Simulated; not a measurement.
# Simulated STM of Be(0001)-c(4x2)-Gd, bridge site

Aim: Tersoff-Hamann images and vacuum spectra of Be(0001)-c(4x2)-Gd, bridge site.

Program: an electronic-structure code. Level of theory: plane-wave DFT, PBE, built-in PAW, in the first sound run; inputs show where later runs differ. Results are calculated unless marked as measured.

Most raw output is cut from this account.

### Step 1. Set-up

The cell holds 17 atoms: 16 Be and 1 Gd. Cell: a = 4.580 Å, b = 3.966 Å, c = 25.132 Å, α = 90.0°, β = 90.0°, γ = 90.0°. Vacuum lies along c.

### Step 2. Relaxation

The structure is relaxed first, because levels and dipoles at a surface follow the positions of the outer atoms.

input.yaml

```yaml
crystal:
  lattice:
    - [4.58, 0.0, 0.0]
    - [0.0, 3.9663963493, 0.0]
    - [0.0, 0.0, 25.131541324]
  atoms:
    - { symbol: Be, position: [0.0, 0.33333333, 0.3382204016] }
    - { symbol: Be, position: [0.25, 0.83333333, 0.3382204016] }
    - { symbol: Be, position: [0.5, 0.33333333, 0.3382204016] }
    - { symbol: Be, position: [0.75, 0.83333333, 0.3382204016] }
    - { symbol: Be, position: [0.0, 0.0, 0.4096133567] }
    - { symbol: Be, position: [0.25, 0.5, 0.4096133567] }
    - { symbol: Be, position: [0.5, 0.0, 0.4096133567] }
    - { symbol: Be, position: [0.75, 0.5, 0.4096133567] }
    - { symbol: Be, position: [0.0, 0.33333333, 0.4810063117] }
    - { symbol: Be, position: [0.25, 0.83333333, 0.4810063117] }
    - { symbol: Be, position: [0.5, 0.33333333, 0.4810063117] }
    - { symbol: Be, position: [0.75, 0.83333333, 0.4810063117] }
    - { symbol: Be, position: [0.0, 0.0, 0.5523992668] }
    - { symbol: Be, position: [0.25, 0.5, 0.5523992668] }
    - { symbol: Be, position: [0.5, 0.0, 0.5523992668] }
    - { symbol: Be, position: [0.75, 0.5, 0.5523992668] }
    - { symbol: Gd, position: [0.25, 0.0, 0.6617795984], spin: 7.0 }
magnetization:
  spin_polarized: true
kpoints:
  mp_grid: { grid: [6, 7, 1] }
hamiltonian:
  xc: pbe
scf:
  occupations: { method: fermi_dirac, width: 0.1 }
  convergence: { dr2_threshold: 1.0e-08 }
efield:
  axis: 3
  dipole_correction: true
  ramp_position: 0.97
  ramp_width: 0.06
relax:
  f_tol: 0.015
  max_steps: 90
  constraints: [{ sites: [0, 1, 2, 3, 4, 5, 6, 7] }]
output:
  write_potential: true
  write_density: true
  volumetric_format: npy
```

The run is started by

```bash
> dft run input.yaml --threads 4 --pin off --max-ram 6144MiB --backend cpu --events-out ev --progress --plain --runs-dir out
```

Run time: 2.7 min. Hardware: 4 threads of Arm Neoverse V1, shared host; peak memory 1.2 GiB.

Relaxation path:

```tsv
step	energy less that of the first step (eV)	largest force component (eV/Å)
1	0.0000	1.0412
2	-0.2008	0.4720
3	-0.2667	0.3608
4	-0.2812	0.1043
5	-0.2822	0.0077
```

The run keeps the 2 symmetry operations that it works with, so distortions that break them were not tested.

The atoms that moved most (Å):

```tsv
atom	dx	dy	dz	length
Gd17	0.000	0.015	-0.316	0.317
Be16	0.000	-0.005	0.236	0.236
Be14	0.000	0.000	0.102	0.102
Be15	0.007	-0.011	-0.050	0.052
Be13	-0.007	-0.011	-0.050	0.052
Be10	0.000	-0.005	-0.024	0.025
Be9	-0.004	0.012	0.016	0.020
Be11	0.004	0.012	0.016	0.020
```

This step gave:

```yaml
energy_at_zero_smearing: -10812.7061 eV
total_moment: 7.547 μB
work_function_upper_face: 3.155 eV
work_function_lower_face: 5.235 eV
dipole_along_the_normal: 0.2089 e·Å
step_between_the_vacuum_levels: -2.080 eV
```

Site moment by atom:

```tsv
atom	site moment (μB)
Be1	0.00
Be2	0.00
Be3	0.00
Be4	0.00
Be5	0.00
Be6	0.00
Be7	0.00
Be8	0.00
Be9	0.00
Be10	0.00
Be11	0.00
Be12	0.00
Be13	0.00
Be14	0.00
Be15	0.00
Be16	-0.01
Gd17	6.92
```

The relaxation took 5 steps and lowered the energy by 0.28 eV; the largest force on the free atoms ends at 0.0077 eV/Å.

The work function of the upper face is 3.15 eV.

### Step 3. Band densities for the images

This step: plane-wave DFT, PBE, built-in PAW; Tersoff-Hamann images.

In the Tersoff-Hamann model the current follows the density of the states between the Fermi level and the bias, at the tip's place. That density is a faint tail, so the mesh is dense, empty bands are added and converged tightly, and narrow windows give the spectrum.

input.yaml

```yaml
crystal:
  lattice:
    - [4.58, 0.0, 0.0]
    - [0.0, 3.9663963493, 0.0]
    - [0.0, 0.0, 25.131541324]
  atoms:
    - { symbol: Be, position: [0.0, 0.33333333, 0.3382204016] }
    - { symbol: Be, position: [0.25, 0.83333333, 0.3382204016] }
    - { symbol: Be, position: [0.5, 0.33333333, 0.3382204016] }
    - { symbol: Be, position: [0.75, 0.83333333, 0.3382204016] }
    - { symbol: Be, position: [0.0, 0.0, 0.4096133567] }
    - { symbol: Be, position: [0.25, 0.5, 0.4096133567] }
    - { symbol: Be, position: [0.5, 0.0, 0.4096133567] }
    - { symbol: Be, position: [0.75, 0.5, 0.4096133567] }
    - { symbol: Be, position: [-0.0007920747, 0.3364054156, 0.4816401586] }
    - { symbol: Be, position: [0.25, 0.8321567144, 0.4800378048] }
    - { symbol: Be, position: [0.5007920747, 0.3364054156, 0.4816401586] }
    - { symbol: Be, position: [0.75, 0.8320049831, 0.4808685836] }
    - { symbol: Be, position: [-0.0015604102, -0.00281135, 0.5504000701] }
    - { symbol: Be, position: [0.25, 0.5000459882, 0.5564719298] }
    - { symbol: Be, position: [0.5015604102, -0.00281135, 0.5504000701] }
    - { symbol: Be, position: [0.75, 0.498688253, 0.5617765] }
    - { symbol: Gd, position: [0.25, 0.0037672837, 0.6491998084], spin: 7.0 }
magnetization:
  spin_polarized: true
kpoints:
  mp_grid: { grid: [14, 16, 1] }
hamiltonian:
  xc: pbe
scf:
  occupations: { method: fermi_dirac, width: 0.05 }
  convergence: { dr2_threshold: 1.0e-09 }
  n_extra_bands: 33
efield:
  axis: 3
  dipole_correction: true
  ramp_position: 0.97
  ramp_width: 0.06
output:
  band_densities:
    - { e_range: [-0.05, 0] }
    - { e_range: [-0.4, 0] }
    - { e_range: [-1.2, 0] }
    - { e_range: [0, 0.05] }
    - { e_range: [0, 0.4] }
    - { e_range: [0, 1.2] }
    - { e_range: [-2.0, -1.8] }
    - { e_range: [-1.8, -1.6] }
    - { e_range: [-1.6, -1.4] }
    - { e_range: [-1.4, -1.2] }
    - { e_range: [-1.2, -1.0] }
    - { e_range: [-1.0, -0.8] }
    - { e_range: [-0.8, -0.6] }
    - { e_range: [-0.6, -0.4] }
    - { e_range: [-0.4, -0.2] }
    - { e_range: [-0.2, 0.0] }
    - { e_range: [0.0, 0.2] }
    - { e_range: [0.2, 0.4] }
    - { e_range: [0.4, 0.6] }
    - { e_range: [0.6, 0.8] }
    - { e_range: [0.8, 1.0] }
    - { e_range: [1.0, 1.2] }
    - { e_range: [1.2, 1.4] }
    - { e_range: [1.4, 1.6] }
    - { e_range: [1.6, 1.8] }
    - { e_range: [1.8, 2.0] }
  band_residual_tolerance: 0.0001
  dos: { projected: true, e_range: [-5, 4] }
  write_potential: true
  write_density: true
  volumetric_format: npy
```

Elapsed: 5 min, on 4 threads; peak memory 4 GiB; 20 min of CPU time.

Numbers from this step:

```
energy at zero smearing        : -10812.6870 eV
total moment                   : 7.558 μB
work function, upper face      : 3.185 eV
work function, lower face      : 5.256 eV
dipole along the normal        : 0.2079 e·Å
decay constant at -0.05 V      : 0.8730 Å⁻¹
decay constant at -0.4 V       : 0.8771 Å⁻¹
decay constant at -1.2 V       : 0.8992 Å⁻¹
decay constant at +0.05 V      : 0.8921 Å⁻¹
decay constant at +0.4 V       : 0.8722 Å⁻¹
decay constant at +1.2 V       : 0.7797 Å⁻¹
step between the vacuum levels : -2.071 eV
```

Tip height over the top atom over a1 and a2. Constant current at the density 3.444e-04 e/Å^3, sample bias +0.05 V, tip polarisation 0.4 along the up spin.

Ten even steps from '_' (2.29 Å) to '@' (2.64 Å):
```
##++--..__..--++##%%@@@@@@@@@@%%
##++--..__..--++##%%@@@@@@@@@@%%
##++--..__..--++##%%%%@@@@@@%%%%
**++--..__..--++**##%%%%@@%%%%##
**++--::..::--++**##%%%%%%%%%%##
**++--::..::--++**####%%%%%%####
**++--::::::--++****##########**
++==----::----==++**##########**
++====------====++**************
++====------====++++**********++
++====------====++++**********++
++======--======++++++******++++
++==============++++++++++++++++
++==============++++++******++++
++++==========++++++**********++
++++====--====++++**************
++++==------==++++**************
**++==------==++****##########**
**++==--::--==++****##########**
**++==::::::==++**####%%%%%%####
**++--::::::--++**##%%%%%%%%%%##
**++--::..::--++**##%%%%@@%%%%##
##++--......--++##%%%%@@@@@@%%%%
##++--..__..--++##%%@@@@@@@@@@%%
##++--..__..--++##%%@@@@@@@@@@%%
##++--..__..--++##%%@@@@@@@@@@%%
##++--..__..--++##%%@@@@@@@@@@%%
```
Columns: a1 from 0 to 0.938; rows upwards: a2 from 0 to 0.963.

Tip height over the top atom over a1 and a2. Constant current at the density 2.211e-03 e/Å^3, sample bias +0.4 V, tip polarisation 0.4 along the up spin.

Values in Å, 22 rows by 16 columns, each cell a mean:
```
2.47 2.48 2.47 2.47 2.47 2.47 2.47 2.48 2.47 2.47 2.46 2.45 2.45 2.45 2.46 2.47
2.47 2.48 2.48 2.48 2.48 2.48 2.48 2.48 2.47 2.47 2.45 2.45 2.44 2.45 2.45 2.47
2.48 2.49 2.49 2.50 2.50 2.50 2.49 2.49 2.48 2.46 2.45 2.44 2.43 2.44 2.45 2.46
2.48 2.50 2.51 2.52 2.52 2.52 2.51 2.50 2.48 2.46 2.45 2.43 2.43 2.43 2.45 2.46
2.49 2.51 2.53 2.54 2.54 2.54 2.53 2.51 2.49 2.47 2.44 2.42 2.42 2.42 2.44 2.47
2.50 2.53 2.55 2.56 2.57 2.56 2.55 2.53 2.50 2.47 2.44 2.42 2.41 2.42 2.44 2.47
2.50 2.54 2.57 2.58 2.59 2.58 2.57 2.54 2.50 2.47 2.44 2.41 2.40 2.41 2.44 2.47
2.51 2.55 2.58 2.60 2.60 2.60 2.58 2.55 2.51 2.47 2.44 2.41 2.40 2.41 2.44 2.47
2.52 2.56 2.59 2.61 2.62 2.61 2.59 2.56 2.52 2.47 2.44 2.41 2.40 2.41 2.44 2.47
2.52 2.57 2.60 2.62 2.63 2.62 2.60 2.57 2.52 2.48 2.44 2.41 2.40 2.41 2.44 2.48
2.53 2.57 2.60 2.62 2.63 2.62 2.60 2.57 2.53 2.48 2.44 2.41 2.40 2.41 2.44 2.48
2.53 2.57 2.60 2.62 2.63 2.62 2.60 2.57 2.53 2.48 2.44 2.41 2.40 2.41 2.44 2.48
2.53 2.56 2.60 2.62 2.62 2.62 2.60 2.56 2.53 2.48 2.44 2.42 2.41 2.42 2.44 2.48
2.52 2.56 2.58 2.60 2.61 2.60 2.58 2.56 2.52 2.48 2.45 2.42 2.41 2.42 2.45 2.48
2.52 2.55 2.57 2.59 2.59 2.59 2.57 2.55 2.52 2.48 2.45 2.43 2.42 2.43 2.45 2.48
2.51 2.54 2.56 2.57 2.57 2.57 2.56 2.54 2.51 2.48 2.46 2.44 2.43 2.44 2.46 2.48
2.50 2.52 2.54 2.55 2.55 2.55 2.54 2.52 2.50 2.48 2.46 2.44 2.44 2.44 2.46 2.48
2.50 2.51 2.52 2.53 2.53 2.53 2.52 2.51 2.50 2.48 2.46 2.45 2.44 2.45 2.46 2.48
2.49 2.50 2.50 2.50 2.50 2.50 2.50 2.50 2.49 2.48 2.46 2.45 2.45 2.45 2.46 2.48
2.48 2.49 2.49 2.49 2.49 2.49 2.49 2.49 2.48 2.47 2.46 2.46 2.45 2.46 2.46 2.47
2.48 2.48 2.48 2.47 2.47 2.47 2.48 2.48 2.48 2.47 2.46 2.46 2.45 2.46 2.46 2.47
2.47 2.48 2.47 2.47 2.47 2.47 2.47 2.48 2.47 2.47 2.46 2.45 2.45 2.45 2.46 2.47
```
Columns: a1 from 0 to 0.938; rows upwards: a2 from 0 to 0.963.

Tip height over the top atom over a1 and a2. Constant current at the density 7.747e-04 e/Å^3, sample bias -0.05 V, tip polarisation 0.4 along the up spin.

Ten even steps from '0' (2.08 Å) to '9' (2.74 Å):
```
8754345789999999
8753335788999998
7653235678999998
7643234678999998
7642124678899988
6542124567888887
6531013567888887
6431013467778777
5421012456777776
5420002456677766
5320002356677766
4320002345667665
4310001345666665
4310001345666665
4320002345667665
5320002356677766
5420002456777776
5421012456777776
6431013467788877
6531013567888887
7542124577888887
7642124678899988
7643234678999998
8653235688999998
8753335789999999
8754345789999999
8754345789999999
```
Columns: a1 from 0 to 0.938; rows upwards: a2 from 0 to 0.963.

Tip height over the top atom over a1 and a2. Constant current at the density 2.256e-04 e/Å^3, sample bias -0.4 V.

Ten even steps from '0' (3.962 Å) to '9' (4.033 Å):
```
5310001357899987
5310001357899987
5310001357899987
5320002357899987
5321012356889886
5321112356788876
5421112456788876
5432123456778776
5432223456777776
5432223456777776
5433233456677766
5433333456677766
5433333456677766
5433333456677766
5433333456677766
5433233456777776
5432223456777776
5432223456778776
5432123456788876
5421112456788876
5421112457889887
5321012357899987
5310001357899987
5310001357899987
5310001357899987
5310001357899987
5310001357899987
```
Columns: a1 from 0 to 0.938; rows upwards: a2 from 0 to 0.963.

Density over a1 and a2. Constant height 4 Å over the top atom, sample bias +0.05 V, tip polarisation 0.4 along the up spin.

Values in units of 1e-5 e/Å³, 22 rows by 16 columns, each cell a mean:
```
2.7 2.5 2.3 2.2 2.1 2.2 2.3 2.5 2.7 2.9 3.0 3.1 3.2 3.1 3.0 2.9
2.7 2.5 2.3 2.2 2.1 2.2 2.3 2.5 2.7 2.9 3.0 3.1 3.1 3.1 3.0 2.9
2.7 2.5 2.3 2.2 2.1 2.2 2.3 2.5 2.7 2.9 3.0 3.1 3.1 3.1 3.0 2.9
2.7 2.5 2.3 2.2 2.2 2.2 2.3 2.5 2.7 2.8 3.0 3.1 3.1 3.1 3.0 2.8
2.7 2.5 2.3 2.2 2.2 2.2 2.3 2.5 2.7 2.8 3.0 3.1 3.1 3.1 3.0 2.8
2.7 2.5 2.4 2.3 2.2 2.3 2.4 2.5 2.7 2.8 3.0 3.0 3.1 3.0 3.0 2.8
2.7 2.5 2.4 2.3 2.3 2.3 2.4 2.5 2.7 2.8 3.0 3.0 3.1 3.0 3.0 2.8
2.7 2.5 2.4 2.3 2.3 2.3 2.4 2.5 2.7 2.8 2.9 3.0 3.0 3.0 2.9 2.8
2.7 2.6 2.4 2.3 2.3 2.3 2.4 2.6 2.7 2.8 2.9 3.0 3.0 3.0 2.9 2.8
2.7 2.6 2.4 2.4 2.3 2.4 2.4 2.6 2.7 2.8 2.9 3.0 3.0 3.0 2.9 2.8
2.7 2.6 2.5 2.4 2.3 2.4 2.5 2.6 2.7 2.8 2.9 3.0 3.0 3.0 2.9 2.8
2.7 2.6 2.5 2.4 2.3 2.4 2.5 2.6 2.7 2.8 3.0 3.0 3.0 3.0 3.0 2.8
2.7 2.6 2.4 2.4 2.3 2.4 2.4 2.6 2.7 2.9 3.0 3.0 3.1 3.0 3.0 2.9
2.7 2.6 2.4 2.3 2.3 2.3 2.4 2.6 2.7 2.9 3.0 3.0 3.1 3.0 3.0 2.9
2.7 2.6 2.4 2.3 2.3 2.3 2.4 2.6 2.7 2.9 3.0 3.1 3.1 3.1 3.0 2.9
2.7 2.5 2.4 2.3 2.3 2.3 2.4 2.5 2.7 2.9 3.0 3.1 3.1 3.1 3.0 2.9
2.7 2.5 2.4 2.3 2.2 2.3 2.4 2.5 2.7 2.9 3.0 3.1 3.1 3.1 3.0 2.9
2.7 2.5 2.3 2.2 2.2 2.2 2.3 2.5 2.7 2.9 3.0 3.1 3.1 3.1 3.0 2.9
2.7 2.5 2.3 2.2 2.2 2.2 2.3 2.5 2.7 2.9 3.0 3.1 3.2 3.1 3.0 2.9
2.7 2.5 2.3 2.2 2.1 2.2 2.3 2.5 2.7 2.9 3.0 3.1 3.2 3.1 3.0 2.9
2.7 2.5 2.3 2.2 2.1 2.2 2.3 2.5 2.7 2.9 3.0 3.1 3.2 3.1 3.0 2.9
2.7 2.5 2.3 2.2 2.1 2.2 2.3 2.5 2.7 2.9 3.0 3.1 3.2 3.1 3.0 2.9
```
Columns: a1 from 0 to 0.938; rows upwards: a2 from 0 to 0.963.

Table of local density of states 4 A over the top atom by energy, zero at the Fermi level; values in e/(Å³ eV):

```tsv
energy (eV)	mean over the cell	over Gd (atom 17)
-1.90	1.1e-5	1.5e-5
-1.70	9.7e-6	1.4e-5
-1.50	1.2e-5	1.8e-5
-1.30	5.8e-5	6.0e-5
-1.10	9.8e-5	1.1e-4
-0.90	1.4e-4	1.4e-4
-0.70	1.5e-4	1.5e-4
-0.50	2.4e-4	2.4e-4
-0.30	4.0e-4	3.8e-4
-0.10	7.3e-4	6.8e-4
-0.03	0.00119	0.00102
0.03	4.4e-4	3.6e-4
0.10	4.6e-4	3.9e-4
0.30	4.3e-4	4.7e-4
0.50	3.4e-4	3.2e-4
0.70	6.4e-4	6.6e-4
0.90	0.00195	0.00233
1.10	0.00108	0.00161
1.30	0.00120	0.00167
1.50	0.00121	0.00176
1.70	0.00189	0.00319
1.90	0.00134	0.00221
```

The spin polarisation of the vacuum states at 4 A by energy, zero at the Fermi level:

```tsv
energy (eV)	mean over the cell	over Gd (atom 17)
-1.90	0.411	0.346
-1.70	0.313	0.191
-1.50	0.611	0.550
-1.30	0.848	0.761
-1.10	0.933	0.898
-0.90	0.883	0.815
-0.70	0.886	0.845
-0.50	0.155	0.108
-0.30	-0.0746	-0.183
-0.10	0.368	0.290
-0.03	0.258	0.112
0.03	0.516	0.411
0.10	0.317	0.175
0.30	-0.376	-0.404
0.50	-0.283	-0.307
0.70	-0.429	-0.464
0.90	0.327	0.574
1.10	0.499	0.673
1.30	-0.475	-0.383
1.50	-0.688	-0.610
1.70	0.0469	0.00118
1.90	0.243	0.203
```

States from -0.05 to 0 eV. Table of planar mean of the window's density by height over the top atom:

```tsv
height over the top atom (Å)	planar mean of the window's density (e/Å³)
1.50	0.00224
1.75	0.00177
2.00	0.00134
2.25	9.8e-4
2.50	6.9e-4
2.75	4.8e-4
3.00	3.2e-4
3.25	2.1e-4
3.50	1.4e-4
3.75	9.2e-5
4.00	6.0e-5
4.25	3.8e-5
4.50	2.4e-5
4.75	1.6e-5
5.00	9.8e-6
5.25	6.2e-6
5.50	3.8e-6
5.75	2.4e-6
6.00	1.5e-6
6.25	9.2e-7
6.50	5.6e-7
6.75	3.5e-7
7.00	2.1e-7
```

Projected DOS per atom over height of the atomic layer and energy from the Fermi level. Layers: Be4 Be4 Be4 Be4 Gd from below.

Ten even steps from '0' (0.0 states/eV) to '9' (16.7 states/eV), each cell a mean:
```
00000
00000
00000
00001
00001
00001
00001
00001
00002
00009
00000
00000
00000
00000
00000
00000
00000
00000
00000
00000
00000
00009
```
Columns: height of the atomic layer (Å) from 8.5 to 16.3 (not evenly spaced); rows upwards: energy from the Fermi level (eV) from -4.97 to 3.92.

Spin density in the ca plane at fractional y = 0.000, with atoms of Be and Gd within 0.2 Å of it.

Values in units of 1e0 e/Å³, 7 rows by 16 columns, each cell a mean:
```
0.0 0.0 0.0 0.0 0.0 0.0 0.0 0.0 0.0 0.0 0.0 0.0 0.0 0.0 0.0 0.0
0.0 0.0 0.0 0.0 0.0 0.0 0.0 0.0 0.0 0.0 0.0 0.0 0.0 0.0 0.0 0.0
0.0 0.0 0.0 0.0 0.0 0.0 0.0 0.0 0.0 0.0 0.0 0.0 0.0 0.0 0.0 0.0
0.0 0.0 0.0 0.0 0.0 0.0 0.0 0.0 0.0 0.1 0.0 0.0 0.0 0.0 0.0 0.0
0.0 0.0 0.0 0.0 0.0 0.0 0.0 0.0 1.1 4.5 0.1 0.0 0.0 0.0 0.0 0.0
0.0 0.0 0.0 0.0 0.0 0.0 0.0 0.0 1.4 6.1 0.1 0.0 0.0 0.0 0.0 0.0
0.0 0.0 0.0 0.0 0.0 0.0 0.0 0.0 0.1 0.3 0.0 0.0 0.0 0.0 0.0 0.0
```
Columns run along c (16.0 Å, from fractional 0.29 to 0.92 of the cell), rows up along a (4.6 Å). Atoms in or near the plane, at fractional coordinates: Be at (0.41, 0.00), Be at (0.41, 0.50), Be at (0.55, 0.00), Be at (0.55, 0.50), Gd at (0.65, 0.25).

Band density in the ca plane at fractional y = 0.000, with atoms of Be and Gd within 0.2 Å of it.

Values in units of 1e-2 Å⁻³, 7 rows by 16 columns, each cell a mean:
```
0.1 0.2 0.1 0.1 0.1 0.1 0.1 0.1 0.1 0.4 0.4 0.1 0.0 0.0 0.0 0.0
0.1 0.2 0.1 0.2 0.1 0.1 0.1 0.1 0.1 0.3 0.4 0.1 0.0 0.0 0.0 0.0
0.1 0.2 0.1 0.1 0.1 0.1 0.1 0.1 0.1 0.4 0.4 0.1 0.0 0.0 0.0 0.0
0.1 0.2 0.1 0.1 0.1 0.1 0.1 0.2 0.4 0.5 0.4 0.1 0.0 0.0 0.0 0.0
0.1 0.1 0.1 0.2 0.1 0.1 0.1 0.2 1.1 1.6 0.4 0.1 0.0 0.0 0.0 0.0
0.1 0.1 0.1 0.2 0.1 0.1 0.1 0.2 1.2 2.1 0.3 0.1 0.0 0.0 0.0 0.0
0.1 0.2 0.1 0.1 0.1 0.1 0.1 0.2 0.5 0.5 0.4 0.1 0.0 0.0 0.0 0.0
```
Columns run along c (16.0 Å, from fractional 0.29 to 0.92 of the cell), rows up along a (4.6 Å). Atoms in or near the plane, at fractional coordinates: Be at (0.41, 0.00), Be at (0.41, 0.50), Be at (0.55, 0.00), Be at (0.55, 0.50), Gd at (0.65, 0.25).

[end of part 1 of 2]

[Logs are printed without paths, hosts, clocks, repeated set-up lines and the standing remarks that a program may print on its own settings, such as how far it seeks lower states.]

[Hosts, paths, dates, database ids (printed as entryN), source tags and the programs' standing remarks are cut or masked in the printed files.]
